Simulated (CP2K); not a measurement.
# Core excitations of 3-cyanopyridine

Where do the core excitations of 3-cyanopyridine lie (N K edge), and which settings decide that?

Method: linear-response TDDFT with core-valence separation, all-electron GAPW, in CP2K 2026.2.

Report form: the programs' logs are mostly left out.

**1. Starting point**

Bond lengths: N1–C2 1.160 Å, C2–C3 1.428 Å, C3–C4 1.395 Å, C4–C5 1.394 Å, C5–C6 1.386 Å, C6–N7 1.351 Å, C3–C8 1.387 Å, N7–C8 1.355 Å, C4–H9 1.088 Å, C5–H10 1.085 Å, C6–H11 1.087 Å, C8–H12 1.088 Å. Angles: N1–C2–C3 179.9°, C2–C3–C4 121.4°, C2–C3–C8 120.6°, C4–C3–C8 118.0°, C3–C4–C5 119.4°, C3–C4–H9 120.8°, C5–C4–H9 119.8°, C4–C5–C6 118.3°, C4–C5–H10 121.1°, C6–C5–H10 120.6°, C5–C6–N7 123.6°, C5–C6–H11 121.1°, N7–C6–H11 115.3°, C6–N7–C8 116.8°.

**2. Relaxing the start structure**

The start structure is a rough guess, built from the bonding pattern.

File run.inp:

```
&GLOBAL
  PROJECT mol
  RUN_TYPE GEO_OPT
  PRINT_LEVEL LOW
  PREFERRED_DIAG_LIBRARY SCALAPACK
&END GLOBAL
&MOTION
  &GEO_OPT
    OPTIMIZER BFGS
    MAX_ITER 60
    MAX_FORCE 6.0E-4
    MAX_DR 6.0E-3
    RMS_DR 3.0E-3
  &END GEO_OPT
&END MOTION
&FORCE_EVAL
  &DFT
    BASIS_SET_FILE_NAME BASIS_MOLOPT_UZH
    POTENTIAL_FILE_NAME POTENTIAL_UZH
    CHARGE 0
    &MGRID
      CUTOFF 320
      REL_CUTOFF 40
    &END MGRID
    &SCF
      EPS_SCF 1.0E-6
      MAX_SCF 60
    &END SCF
    &XC
      &XC_FUNCTIONAL PBE
      &END XC_FUNCTIONAL
    &END XC
  &END DFT
  &SUBSYS
    &CELL
      ABC 14 14 14
      PERIODIC XYZ
    &END CELL
    &TOPOLOGY
      &CENTER_COORDINATES
      &END CENTER_COORDINATES
    &END TOPOLOGY
    &COORD
      N     3.507700    0.394900   -0.047700
      C     2.360700    0.219300   -0.032900
      C     0.949200    0.006300   -0.014600
      C     0.053000    1.075100    0.016600
      C    -1.316700    0.818800    0.033600
      C    -1.739400   -0.501300    0.018700
      N    -0.896400   -1.557100   -0.011400
      C     0.429900   -1.280000   -0.027400
      H     0.411000    2.102100    0.027800
      H    -2.037900    1.628900    0.057900
      H    -2.796700   -0.752200    0.031000
      H     1.075600   -2.154800   -0.051600
    &END COORD
    &KIND N
      BASIS_SET TZV2P-MOLOPT-PBE-GTH-q5
      POTENTIAL GTH-PBE-q5
    &END KIND
    &KIND C
      BASIS_SET TZV2P-MOLOPT-PBE-GTH-q4
      POTENTIAL GTH-PBE-q4
    &END KIND
    &KIND H
      BASIS_SET TZV2P-MOLOPT-PBE-GTH-q1
      POTENTIAL GTH-PBE-q1
    &END KIND
  &END SUBSYS
&END FORCE_EVAL
```

The run is started by

```bash
OMP_NUM_THREADS=2 cp2k.psmp -i run.inp -o run.out
```

Run time: 6.9 min. Hardware: 2 threads of Arm Neoverse V2, shared host; peak memory 1.5 GiB; 11 min of CPU time.

The optimisation converged. Bond lengths (Å): N1–C2 1.167, C2–C3 1.429, C3–C4 1.405, C3–C8 1.411, C4–C5 1.391, C5–C6 1.398, C6–N7 1.346, N7–C8 1.338, C–H 1.089 to 1.092.

**3. N K edge, PBEh(45%), aug-cc-pVDZ**

One atom of each bonding pattern is excited: N1 (bonded to C) and N7 (bonded to 2 C).

File run.inp:

```
&GLOBAL
  PROJECT mol
  RUN_TYPE ENERGY
  PRINT_LEVEL LOW
  PREFERRED_DIAG_LIBRARY SCALAPACK
&END GLOBAL
&FORCE_EVAL
  &DFT
    BASIS_SET_FILE_NAME EMSL_BASIS_SETS
    POTENTIAL_FILE_NAME POTENTIAL
    AUTO_BASIS RI_XAS MEDIUM
    CHARGE 0
    &MGRID
      CUTOFF 300
      REL_CUTOFF 50
      NGRIDS 5
    &END MGRID
    &QS
      METHOD GAPW
    &END QS
    &POISSON
      PERIODIC NONE
      PSOLVER WAVELET
    &END POISSON
    &SCF
      SCF_GUESS ATOMIC
      EPS_SCF 1.0E-07
      MAX_SCF 60
    &END SCF
    &XC
      &XC_FUNCTIONAL
        &HYB_GGA_XC_PBEH
          _BETA 0.45
        &END HYB_GGA_XC_PBEH
      &END XC_FUNCTIONAL
      &HF
        FRACTION 0.45
        &MEMORY
          MAX_MEMORY 6000
        &END MEMORY
      &END HF
    &END XC
    &XAS_TDP
      &DONOR_STATES
        DEFINE_EXCITED BY_INDEX
        ATOM_LIST 1 7
        STATE_TYPES 1s 1s
        N_SEARCH 8
        LOCALIZE
      &END DONOR_STATES
      TAMM_DANCOFF T
      N_EXCITED 30
      GRID N 150 200
      &KERNEL
        RI_REGION 3
        &XC_FUNCTIONAL
          &HYB_GGA_XC_PBEH
            _BETA 0.45
          &END HYB_GGA_XC_PBEH
        &END XC_FUNCTIONAL
        &EXACT_EXCHANGE
          FRACTION 0.45
        &END EXACT_EXCHANGE
      &END KERNEL
    &END XAS_TDP
    &LOCALIZE
    &END LOCALIZE
  &END DFT
  &SUBSYS
    &CELL
      ABC 15 15 15
      PERIODIC NONE
    &END CELL
    &TOPOLOGY
      &CENTER_COORDINATES
      &END CENTER_COORDINATES
    &END TOPOLOGY
    &COORD
      N     3.506115    0.439099   -0.080547
      C     2.353562    0.257720   -0.050741
      C     0.943872    0.026522   -0.018018
      C     0.031349    1.094964    0.009731
      C    -1.328434    0.801108    0.037789
      C    -1.729194   -0.538571    0.033843
      N    -0.869951   -1.574584    0.006338
      C     0.437183   -1.289955   -0.017783
      H     0.390711    2.122905    0.006500
      H    -2.071390    1.597138    0.060711
      H    -2.789626   -0.799221    0.053422
      H     1.125804   -2.137125   -0.041245
    &END COORD
    &KIND N
      BASIS_SET aug-cc-pVDZ
      POTENTIAL ALL
    &END KIND
    &KIND C
      BASIS_SET aug-cc-pVDZ
      POTENTIAL ALL
    &END KIND
    &KIND H
      BASIS_SET aug-cc-pVDZ
      POTENTIAL ALL
    &END KIND
  &END SUBSYS
&END FORCE_EVAL
```

Run time: 1.9 min. Hardware: 2 threads; peak memory 2.9 GiB.

220 basis functions. The leading line of an atom is its first one with 35 % of the strongest within 2.5 eV of its lowest line over the strength cut. The first lines with a strength over 0.0015, states within 0.01 eV together:

```
              atom  energy (eV)  states  strength, one atom
  N1 (bonded to C)       395.18       1              0.0464
                         395.64       1              0.0565
                         399.83       1              0.0087
                         401.58       1              0.0082
                         402.02       1              0.0019
                         403.00       1              0.0015
                         403.69       1              0.0027
N7 (bonded to 2 C)       394.82       1              0.0517
                         400.49       1              0.0019
                         400.66       1              0.0030
                         400.71       1              0.0060
                         401.32       1              0.0024
                         402.48       1              0.0032
                         402.78       1              0.0031
```

On this uncorrected scale the thresholds (GW2X ionisation energy less its shift, from the run below) lie at N1 401.0 and N7 401.4 eV; lines above them are discretised continuum.

Broadened with Gaussians of full width 0.5 eV, alike atoms added (oscillator strength per eV; rows of zeros left out):

```
E (eV)    sum     N1     N7
394.25  0.003  0.000  0.003
394.50  0.032  0.001  0.032
394.75  0.103  0.012  0.092
395.00  0.130  0.062  0.067
395.25  0.115  0.102  0.013
395.50  0.114  0.114  0.001
395.75  0.094  0.094  0.000
396.00  0.025  0.025  0.000
396.25  0.002  0.002  0.000
399.25  0.001  0.001  0.000
399.50  0.005  0.005  0.000
399.75  0.015  0.015  0.000
400.00  0.013  0.012  0.001
400.25  0.008  0.003  0.005
400.50  0.016  0.001  0.016
400.75  0.021  0.001  0.020
401.00  0.014  0.002  0.012
401.25  0.014  0.006  0.008
401.50  0.019  0.015  0.004
401.75  0.016  0.015  0.001
402.00  0.010  0.009  0.002
402.25  0.011  0.004  0.008
402.50  0.014  0.001  0.013
402.75  0.014  0.002  0.011
403.00  0.012  0.005  0.007
403.25  0.014  0.007  0.007
403.50  0.020  0.009  0.011
403.75  0.030  0.010  0.020
404.00  0.034  0.007  0.027
404.25  0.052  0.004  0.049
404.50  0.055  0.002  0.053
```

**4. GW2X correction, N K edge**

Changed: GW2X switched on. The orbitals of the earlier run with this functional and basis are copied in, so most of the SCF is skipped.

Changes to run.inp since step 3:

```diff
@@ -25,3 +25,3 @@
     &SCF
-      SCF_GUESS ATOMIC
+      SCF_GUESS RESTART
       EPS_SCF 1.0E-07
@@ -64,2 +64,4 @@
       &END KERNEL
+      &GW2X
+      &END GW2X
     &END XAS_TDP
```

The job ended after 33 s (2 threads; peak memory 3.1 GiB; 59 s of CPU time).

The closing ENERGY line (-338.446 Ha) differs from the SCF total energy (-340.184 Ha); it is printed after the GW2X step and isn't used here.

Against PBEh(45%) in aug-cc-pVDZ, the leading lines move by +5.29 eV (N1, to 400.47) and +4.84 eV (N7, to 399.66).

```
atom  GW2X shift (eV)  core ionisation energy (eV)  leading line (eV)  term value (eV)
  N1             5.29                       406.32             400.47             5.85
  N7             4.84                       406.22             399.66             6.56
```

**5. Another basis, N K edge**

Changed: basis from aug-cc-pVDZ to pc-2.

Changes to run.inp since step 3:

```diff
@@ -92,3 +92,3 @@
     &KIND N
-      BASIS_SET aug-cc-pVDZ
+      BASIS_SET pc-2
       POTENTIAL ALL
@@ -96,3 +96,3 @@
     &KIND C
-      BASIS_SET aug-cc-pVDZ
+      BASIS_SET pc-2
       POTENTIAL ALL
@@ -100,3 +100,3 @@
     &KIND H
-      BASIS_SET aug-cc-pVDZ
+      BASIS_SET pc-2
       POTENTIAL ALL
```

Wall time 2.3 min (2 threads); peak memory 4.7 GiB.

Against PBEh(45%) in aug-cc-pVDZ, the leading lines move by -0.49 eV (N1, to 394.69) and -0.46 eV (N7, to 394.36); the strength of N1's goes from 0.0464 to 0.0491.

```
              atom  energy (eV)  states  strength, one atom
  N1 (bonded to C)       394.69       1              0.0491
                         395.15       1              0.0595
                         399.38       1              0.0019
                         399.41       1              0.0091
N7 (bonded to 2 C)       394.36       1              0.0545
                         400.29       1              0.0052
                         400.41       1              0.0077
                         400.87       1              0.0033
```

**6. The N K edge level by level**

```
           level  exact exchange (%)  N1 (eV)  N7 (eV)
       PBEh(45%)                  45   395.18   394.82
PBEh(45%) + GW2X                  45   400.47   399.66
```

Leading lines.

**7. What came out**

```
N 1s ionisation energy, PBEh(45%) + GW2X  : N1 406.32 and N7 406.22 eV
N K edge, leading lines, PBEh(45%) + GW2X : N1 400.47 eV and N7 399.66 eV
```

What this shows: At PBEh(45%) + GW2X the leading lines run from N7 (bonded to 2 C) to N1 (bonded to C) over 0.81 eV. Not shown: BHandHLYP at the N K edge, which gave a spurious low root or one that runs against the share of exact exchange. Lines are vertical, at one geometry, with no vibrational structure. GW2X ionisation energies and lines can be off by 1 to 2 eV either way, and a good line position may hide errors that cancel. These values hold no scalar relativity, about 0.2 eV for N 1s. Rydberg lines, and the discretised continuum above threshold, depend on the basis and the box.

[Logs are printed without paths, hosts, clocks, repeated set-up lines and the standing remarks that a program may print on its own settings, such as how far it seeks lower states.]

[Hosts, paths, dates, database ids (printed as entryN), source tags and the programs' standing remarks are cut or masked in the printed files.]
